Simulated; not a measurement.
# 2H-MoS2 on NbN(111): work function and capacitance, part 3 of 6

Wanted: Δφ, ε and EOT of 2H-MoS2 on NbN(111).

Plane-wave DFT, PBE-D3(BJ), built-in PAW.

So far, work function, upper face (eV): step 2 (the bare metal) 4.77; step 3 (10 atoms, units 1) 4.74.

## Step 7: Relaxing in the field, 10 atoms, units 1, field 0.1 V/Å

This step: plane-wave DFT, PBE-D3(BJ), built-in PAW.

Now the atoms may follow the field. A weak field makes forces of meV/Å to tens of meV/Å, so the force tolerance is set well below the usual one.

input.yaml reads:

```yaml
crystal:
  lattice:
    - [3.18, 0.0, 0.0]
    - [-1.59, 2.753960784, 0.0]
    - [0.0, 0.0, 31.8209530592]
  atoms:
    - { symbol: Nb, position: [0.6666666667, 0.3333333333, 0.2828325092] }
    - { symbol: "N", position: [0.0, 0.0, 0.3218966824] }
    - { symbol: Nb, position: [0.3333333333, 0.6666666667, 0.3609608555] }
    - { symbol: "N", position: [0.6666666667, 0.3333333333, 0.4008906368] }
    - { symbol: Nb, position: [0.0, 0.0, 0.4418216941] }
    - { symbol: "N", position: [0.3333333333, 0.6666666667, 0.4802188139] }
    - { symbol: Nb, position: [0.6666666667, 0.3333333333, 0.5134614524] }
    - { symbol: S, position: [0.6666666667, 0.3333333333, 0.5913122399] }
    - { symbol: Mo, position: [0.3333333333, 0.6666666667, 0.64143485] }
    - { symbol: S, position: [0.6666666667, 0.3333333333, 0.6901633789] }
kpoints:
  mp_grid: { grid: [12, 12, 1] }
hamiltonian:
  xc: pbe
  dispersion: d3bj
scf:
  occupations: { method: fermi_dirac, width: 0.1 }
  convergence: { dr2_threshold: 1.0e-10 }
efield:
  axis: 3
  dipole_correction: true
  ramp_position: 0.97
  ramp_width: 0.06
  amplitude: 0.1
relax:
  f_tol: 0.001
  max_steps: 60
  constraints: [{ sites: [0, 1, 2] }]
output:
  write_potential: true
  write_density: true
  volumetric_format: npy
```

Run with:

```sh
> dft run input.yaml --threads 4 --pin off --max-ram 8192MiB --backend cpu --events-out ev --progress --plain --runs-dir out
```

Numbers of over 12 decimals in the logs are rounded to 6 here.

Log:

```text
[...]
Crystal: 10 atoms, lattice volume = 278.675 Å³
Basis set: ecut = 420 eV, 5495 PW (Γ), exchange–correlation on 48×48×432 points (8 copies of the dense FFT grid, shifted against one another)
Bands: 57, of which v1, the nominal top of the filled ones, is band 47 counted from 1 (46 counted from 0)
Symmetry: 6 space group operations
[...]
k-points: 19 of 144 (time reversal used)
[...]
SCF iter   1: F=—  HF=-26144.884626 eV  |F-HF|=—  |Δ(HF+E_count)|=         —  Δρ=1.12e-1  dr2=6.66e1  ethr=3.10e-3  p=0.076 e·Å  D=4.96e-2 V/Å  ΔV_dip=-1.58 eV  dr2_dipole=2.31e0  V_vac-E_F(+/−)=6.33/4.99 eV  ⟨swp⟩=8.7  Hψ=5474  notcnv=0
[...]
SCF iter  17: F=-26132.385919 eV  HF=-26132.385919 eV  |F-HF|=5.09e-11  |Δ(HF+E_count)|=  1.53e-10  Δρ=4.47e-8  dr2=2.05e-11  ethr=1.00e-12  p=0.080 e·Å  D=5.20e-2 V/Å  ΔV_dip=-1.65 eV  dr2_dipole=2.54e-13  V_vac-E_F(+/−)=5.47/4.20 eV  ⟨swp⟩=8.8  Hψ=6322  notcnv=0
SCF 1 converged in 17 iterations: F = -26132.385919 eV  dr2 = 2.05e-11
[...]
relax step   1: F+E_penalty+E_count = -26132.38591900 eV  Δ(F+E_penalty+E_count) = +0.000e0 eV  max|allowed force component| = 1.064e-2 eV/Å  Δτ_max = 0.0000 Å  (17 SCF iters, accepted)
[...]
SCF iter   8: F=-26132.385922 eV  HF=-26132.385922 eV  |F-HF|=2.55e-11  |Δ(HF+E_count)|=  2.66e-10  Δρ=4.39e-8  dr2=1.27e-11  ethr=1.00e-12  p=0.080 e·Å  D=5.20e-2 V/Å  ΔV_dip=-1.65 eV  dr2_dipole=1.21e-12  V_vac-E_F(+/−)=5.47/4.20 eV  ⟨swp⟩=8.2  Hψ=6555  notcnv=0
SCF 2 converged in 8 iterations: F = -26132.385922 eV  dr2 = 1.27e-11
relax step   2: F+E_penalty+E_count = -26132.38592230 eV  Δ(F+E_penalty+E_count) = -3.305e-6 eV  max|allowed force component| = 2.855e-3 eV/Å  Δτ_max = 0.0008 Å  (8 SCF iters, accepted)
SCF iter   1: F=—  HF=-26132.385860 eV  |F-HF|=—  |Δ(HF+E_count)|=         —  Δρ=8.44e-6  dr2=7.85e-7  ethr=3.76e-9  p=0.080 e·Å  D=5.20e-2 V/Å  ΔV_dip=-1.65 eV  dr2_dipole=1.90e-7  V_vac-E_F(+/−)=5.47/4.20 eV  ⟨swp⟩=2.2  Hψ=1946  notcnv=0
[...]
SCF iter   6: F=-26132.385923 eV  HF=-26132.385923 eV  |F-HF|=1.86e-10  |Δ(HF+E_count)|=  7.49e-10  Δρ=7.87e-8  dr2=7.15e-11  ethr=1.00e-12  p=0.080 e·Å  D=5.20e-2 V/Å  ΔV_dip=-1.65 eV  dr2_dipole=9.38e-12  V_vac-E_F(+/−)=5.47/4.20 eV  ⟨swp⟩=6.9  Hψ=7220  notcnv=0
SCF 3 converged in 6 iterations: F = -26132.385923 eV  dr2 = 7.15e-11
relax step   3: F+E_penalty+E_count = -26132.38592264 eV  Δ(F+E_penalty+E_count) = -3.417e-7 eV  max|allowed force component| = 8.159e-4 eV/Å  Δτ_max = 0.0001 Å  (6 SCF iters, accepted)
[...]
the search or the solves at the SCF's close seem to have found levels that the self-consistency loop had missed (the run counts 1). By its estimate they hold 6.09e-12 electrons. The energies and the density leave them out; if the run goes on with those levels, later outputs use occupations computed again with them
WARN: The input density's exchange-correlation potential varies sharply where the density is thin. Do not read a vacuum level from v_tot or v_xc, or from such a field of the output density. On a cell that repeats whose density bears no net charge and no dipole along the vacuum's axis use v_es (v_loc + v_h of the components); under efield.dipole_correction with no amplitude use v_es + v_field, which holds any external [...]
SCF converged after 6 iterations
Free energy (F): -26132.385923 eV
[...]
Internal energy: -26132.182760 eV  (E = F + TS)
E sigma→0 (E₀):  -26132.284341 eV
Entropy (-TS):   -0.203162 eV (-20.316 meV/atom)
Fermi energy:    5.688605 eV
Dipole field:    D = 0.051990 V/Å  (p = 0.080067 e·Å, saw-weighted, corrected)
Work function:   not extracted (applied field tilts the vacuum); planar V_es + V_field profile in the machine report
[...]
--- Forces (eV/Å), atoms counted from 1 ---
  atom   1  Nb    -0.00000000     0.00000000     1.85848873
  atom   2  N      0.00000000    -0.00000000    -0.91690323
  atom   3  Nb     0.00000000    -0.00000000    -0.94158473
  atom   4  N      0.00000000    -0.00000000    -0.00032359
  atom   5  Nb    -0.00000000     0.00000000    -0.00012093
  atom   6  N     -0.00000000     0.00000000     0.00081585
  atom   7  Nb     0.00000000    -0.00000000    -0.00062138
  atom   8  S     -0.00000000     0.00000000     0.00016246
  atom   9  Mo    -0.00000000     0.00000000     0.00027662
  atom  10  S     -0.00000000     0.00000000    -0.00018837
  max |Σ_I F_I| component: 1.42e-6 eV/Å
--- Band table (eV; the first three rows and the last of 19) ---
  k-point 0: bands = [... 43 lower, 4.1694, 4.8524, 4.8591, 4.8591, 5.1359, 5.8320, 5.8320, 6.0246, ... 6 higher]
  k-point 1: bands = [... 43 lower, 4.1872, 4.5658, 4.8338, 4.9537, 5.2290, 5.8126, 5.9196, 6.0403, ... 6 higher]
  k-point 2: bands = [... 43 lower, 4.4059, 4.4558, 4.6364, 5.2602, 5.4186, 5.8028, 6.0617, 6.2811, ... 6 higher]
  k-point 18: bands = [... 43 lower, 4.6388, 4.7580, 4.9093, 5.9089, 6.0054, 6.1084, 6.1833, 6.7354, ... 6 higher]
--- Relaxed structure (3 steps of the walk, 3 accepted, 0 SCFs on fresh bases) ---
  F+E_penalty+E_count = -26132.38592264 eV   max|allowed force component| = 8.159e-4 eV/Å
  atoms:
    - { symbol: Nb, position: [0.666667, 0.333333, 0.282833] }
[...]
- { symbol: Nb, position: [0.333333, 0.666667, 0.3609608555] }
    - { symbol: N, position: [0.666667, 0.333333, 0.400894] }
    - { symbol: Nb, position: [-1.9622453708894665e-17, -1.6653345369538907e-17, 0.441833] }
    - { symbol: N, position: [0.333333, 0.666667, 0.480230] }
    - { symbol: Nb, position: [0.666667, 0.333333, 0.513459] }
    - { symbol: S, position: [0.666667, 0.333333, 0.591306] }
    - { symbol: Mo, position: [0.333333, 0.666667, 0.641412] }
    - { symbol: S, position: [0.666667, 0.333333, 0.690149] }
```

Elapsed: 19 s, on 4 threads of Intel Xeon 6975P-C (Granite Rapids), shared host; peak memory 0.81 GiB; 71 s of CPU time.

No atom moved by 0.005 Å in the relaxation.

This step gave:

* energy at zero smearing: -26132.2843 eV
* dipole along the normal: 0.08007 e·Å

The relaxation took 3 steps and lowered the energy by 3.6e-6 eV; the largest force on the free atoms ends at 8.2e-4 eV/Å.

The dipole is 0.0801 e·Å.

## Step 8: Relaxing in the field, 10 atoms, units 1, field -0.1 V/Å

The opposite sign, again from the field-free geometry; the difference of the two cancels what relaxes without a field.

input.yaml, as its differences from that of step 7:

```diff
@@ -29,3 +29,3 @@
   ramp_width: 0.06
-  amplitude: 0.1
+  amplitude: -0.1
 relax:
```

Log:

```text
[...]
Crystal: 10 atoms, lattice volume = 278.675 Å³
Basis set: ecut = 420 eV, 5495 PW (Γ), exchange–correlation on 48×48×432 points (8 copies of the dense FFT grid, shifted against one another)
Bands: 57, of which v1, the nominal top of the filled ones, is band 47 counted from 1 (46 counted from 0)
Symmetry: 6 space group operations
[...]
k-points: 19 of 144 (time reversal used)
[...]
SCF iter   1: F=—  HF=-26144.905683 eV  |F-HF|=—  |Δ(HF+E_count)|=         —  Δρ=1.12e-1  dr2=6.77e1  ethr=3.10e-3  p=-0.077 e·Å  D=-4.97e-2 V/Å  ΔV_dip=1.58 eV  dr2_dipole=2.44e0  V_vac-E_F(+/−)=4.92/6.19 eV  ⟨swp⟩=8.6  Hψ=5457  notcnv=0
[...]
SCF iter  17: F=-26132.385408 eV  HF=-26132.385408 eV  |F-HF|=2.22e-10  |Δ(HF+E_count)|=  2.80e-10  Δρ=3.61e-8  dr2=2.21e-11  ethr=1.00e-12  p=-0.075 e·Å  D=-4.86e-2 V/Å  ΔV_dip=1.55 eV  dr2_dipole=4.40e-12  V_vac-E_F(+/−)=4.03/5.33 eV  ⟨swp⟩=8.6  Hψ=6211  notcnv=0
SCF 1 converged in 17 iterations: F = -26132.385408 eV  dr2 = 2.21e-11
[...]
relax step   1: F+E_penalty+E_count = -26132.38540834 eV  Δ(F+E_penalty+E_count) = +0.000e0 eV  max|allowed force component| = 1.419e-2 eV/Å  Δτ_max = 0.0000 Å  (17 SCF iters, accepted)
[...]
SCF iter   7: F=-26132.385415 eV  HF=-26132.385415 eV  |F-HF|=1.75e-10  |Δ(HF+E_count)|=   1.54e-9  Δρ=8.31e-8  dr2=4.81e-11  ethr=1.00e-12  p=-0.075 e·Å  D=-4.87e-2 V/Å  ΔV_dip=1.55 eV  dr2_dipole=9.90e-13  V_vac-E_F(+/−)=4.03/5.33 eV  ⟨swp⟩=8.6  Hψ=6675  notcnv=0
SCF 2 converged in 7 iterations: F = -26132.385415 eV  dr2 = 4.81e-11
relax step   2: F+E_penalty+E_count = -26132.38541468 eV  Δ(F+E_penalty+E_count) = -6.336e-6 eV  max|allowed force component| = 2.284e-3 eV/Å  Δτ_max = 0.0008 Å  (7 SCF iters, accepted)
SCF iter   1: F=—  HF=-26132.385366 eV  |F-HF|=—  |Δ(HF+E_count)|=         —  Δρ=1.59e-5  dr2=1.10e-6  ethr=1.05e-7  p=-0.075 e·Å  D=-4.87e-2 V/Å  ΔV_dip=1.55 eV  dr2_dipole=1.09e-7  V_vac-E_F(+/−)=4.03/5.33 eV  ⟨swp⟩=1.9  Hψ=1447  notcnv=0
[...]
SCF iter   6: F=-26132.385415 eV  HF=-26132.385415 eV  |F-HF|=1.24e-10  |Δ(HF+E_count)|=  7.53e-10  Δρ=1.03e-7  dr2=4.98e-11  ethr=1.00e-12  p=-0.075 e·Å  D=-4.87e-2 V/Å  ΔV_dip=1.55 eV  dr2_dipole=7.72e-14  V_vac-E_F(+/−)=4.03/5.33 eV  ⟨swp⟩=7.1  Hψ=7337  notcnv=0
SCF 3 converged in 6 iterations: F = -26132.385415 eV  dr2 = 4.98e-11
relax step   3: F+E_penalty+E_count = -26132.38541499 eV  Δ(F+E_penalty+E_count) = -3.121e-7 eV  max|allowed force component| = 1.145e-3 eV/Å  Δτ_max = 0.0003 Å  (6 SCF iters, accepted)
SCF iter   1: F=—  HF=-26132.385352 eV  |F-HF|=—  |Δ(HF+E_count)|=         —  Δρ=5.98e-6  dr2=3.15e-7  ethr=1.10e-9  p=-0.075 e·Å  D=-4.87e-2 V/Å  ΔV_dip=1.55 eV  dr2_dipole=4.41e-9  V_vac-E_F(+/−)=4.03/5.33 eV  ⟨swp⟩=3.8  Hψ=3193  notcnv=0
[...]
SCF iter   6: F=-26132.385415 eV  HF=-26132.385415 eV  |F-HF|=3.27e-11  |Δ(HF+E_count)|=  4.73e-11  Δρ=4.45e-8  dr2=1.12e-11  ethr=1.00e-12  p=-0.075 e·Å  D=-4.87e-2 V/Å  ΔV_dip=1.55 eV  dr2_dipole=9.92e-13  V_vac-E_F(+/−)=4.03/5.33 eV  ⟨swp⟩=8.0  Hψ=5678  notcnv=0
SCF 4 converged in 6 iterations: F = -26132.385415 eV  dr2 = 1.12e-11
relax step   4: F+E_penalty+E_count = -26132.38541505 eV  Δ(F+E_penalty+E_count) = -5.897e-8 eV  max|allowed force component| = 1.689e-4 eV/Å  Δτ_max = 0.0001 Å  (6 SCF iters, accepted)
[...]
SCF converged after 6 iterations
Free energy (F): -26132.385415 eV
[...]
Internal energy: -26132.181434 eV  (E = F + TS)
E sigma→0 (E₀):  -26132.283425 eV
Entropy (-TS):   -0.203981 eV (-20.398 meV/atom)
Fermi energy:    5.791305 eV
Dipole field:    D = -0.048671 V/Å  (p = -0.074956 e·Å, saw-weighted, corrected)
Work function:   not extracted (applied field tilts the vacuum); planar V_es + V_field profile in the machine report
[...]
--- Forces (eV/Å), atoms counted from 1 ---
  atom   1  Nb    -0.00000000     0.00000000     1.85722987
  atom   2  N      0.00000000    -0.00000000    -0.91703055
  atom   3  Nb     0.00000000    -0.00000000    -0.94046394
  atom   4  N      0.00000000     0.00000000     0.00008810
  atom   5  Nb    -0.00000000     0.00000000    -0.00008389
  atom   6  N     -0.00000000     0.00000000     0.00016889
  atom   7  Nb     0.00000000    -0.00000000     0.00001071
  atom   8  S     -0.00000000     0.00000000     0.00002872
  atom   9  Mo    -0.00000000     0.00000000    -0.00001765
  atom  10  S      0.00000000     0.00000000     0.00006969
  max |Σ_I F_I| component: 6.18e-8 eV/Å
--- Band table (eV; the first three rows and the last of 19) ---
  k-point 0: bands = [... 43 lower, 4.2485, 4.9614, 4.9614, 4.9849, 5.2374, 5.9336, 5.9336, 6.1281, ... 6 higher]
  k-point 1: bands = [... 43 lower, 4.2725, 4.6684, 4.9512, 5.0559, 5.3412, 5.9145, 6.0209, 6.1429, ... 6 higher]
  k-point 2: bands = [... 43 lower, 4.5133, 4.5581, 4.7378, 5.3621, 5.5378, 5.9013, 6.1623, 6.3840, ... 6 higher]
  k-point 18: bands = [... 43 lower, 4.7407, 4.8599, 5.0119, 6.0089, 6.1049, 6.2104, 6.2778, 6.8324, ... 6 higher]
--- Relaxed structure (4 steps of the walk, 4 accepted, 0 SCFs on fresh bases) ---
  F+E_penalty+E_count = -26132.38541505 eV   max|allowed force component| = 1.689e-4 eV/Å
  atoms:
    - { symbol: Nb, position: [0.666667, 0.333333, 0.282833] }
[...]
- { symbol: Nb, position: [0.333333, 0.666667, 0.3609608555] }
    - { symbol: N, position: [0.666667, 0.333333, 0.400886] }
[...]
- { symbol: N, position: [0.333333, 0.666667, 0.480226] }
    - { symbol: Nb, position: [0.666667, 0.333333, 0.513455] }
    - { symbol: S, position: [0.666667, 0.333333, 0.591282] }
    - { symbol: Mo, position: [0.333333, 0.666667, 0.641429] }
    - { symbol: S, position: [0.666667, 0.333333, 0.690150] }
```

Wall time 24 s (4 threads); peak memory 0.8 GiB; 90 s of CPU time.

Hardly anything moved in the relaxation; the energy changed by under 0.2 meV an atom.

Numbers from this step:

```yaml
energy_at_zero_smearing: -26132.2834 eV
dipole_along_the_normal: -0.07496 e·Å
```

The relaxation took 4 steps and lowered the energy by 6.7e-6 eV; the largest force on the free atoms ends at 1.7e-4 eV/Å.

The dipole is -0.0750 e·Å.

## Step 9: Response with the atoms relaxed, 10 atoms, units 1

This step: plane-wave DFT, PBE-D3(BJ), built-in PAW; a film on a metal in a field, atoms relaxed.

The two relaxed runs give the static response.

This step gave:

| Property | Result |
| --- | --- |
| equivalent conductor thickness p/(ε₀AE) | 16.02 Å |
| vacuum-equivalent thickness | -0.9543 Å |

Local field over the applied field, running mean. From the potentials at -0.1 and 0.1 V/Å; running mean over 2.486 and then 6.263 Å. The local field over applied field by z:

| z (Å) | local field over applied field |
| --- | --- |
| 5 | 0.773 |
| 6 | 0.645 |
| 7 | 0.484 |
| 8 | 0.327 |
| 9 | 0.179 |
| 10 | 0.0637 |
| 11 | 0.00512 |
| 12 | -0.00523 |
| 13 | -8.3e-4 |
| 14 | 0.00108 |
| 15 | 9.1e-4 |
| 16 | -0.00263 |
| 17 | 0.00517 |
| 18 | 0.0174 |
| 19 | 0.0362 |
| 20 | 0.0919 |
| 21 | 0.204 |
| 22 | 0.355 |
| 23 | 0.511 |
| 24 | 0.661 |
| 25 | 0.805 |
| 26 | 0.917 |

From the metal's top layer to the film's top atom it is 5.6 Å, gap included. Seen from far outside, the potential is that of a bare conductor whose surface lies 0.95 Å over the top atom: the vacuum-equivalent thickness, -0.95 Å.

[end of part 3 of 6]

[Logs are printed without paths, hosts, clocks, repeated set-up lines and the standing remarks that a program may print on its own settings, such as how far it seeks lower states.]

[Hosts, paths, dates, database ids (printed as entryN), source tags and the programs' standing remarks are cut or masked in the printed files.]

[Maps of the electrostatic potential energy from the program leave out the sawtooth potential of an applied field or a dipole correction, so their vacuum need not be flat; planar profiles and work functions include it.]
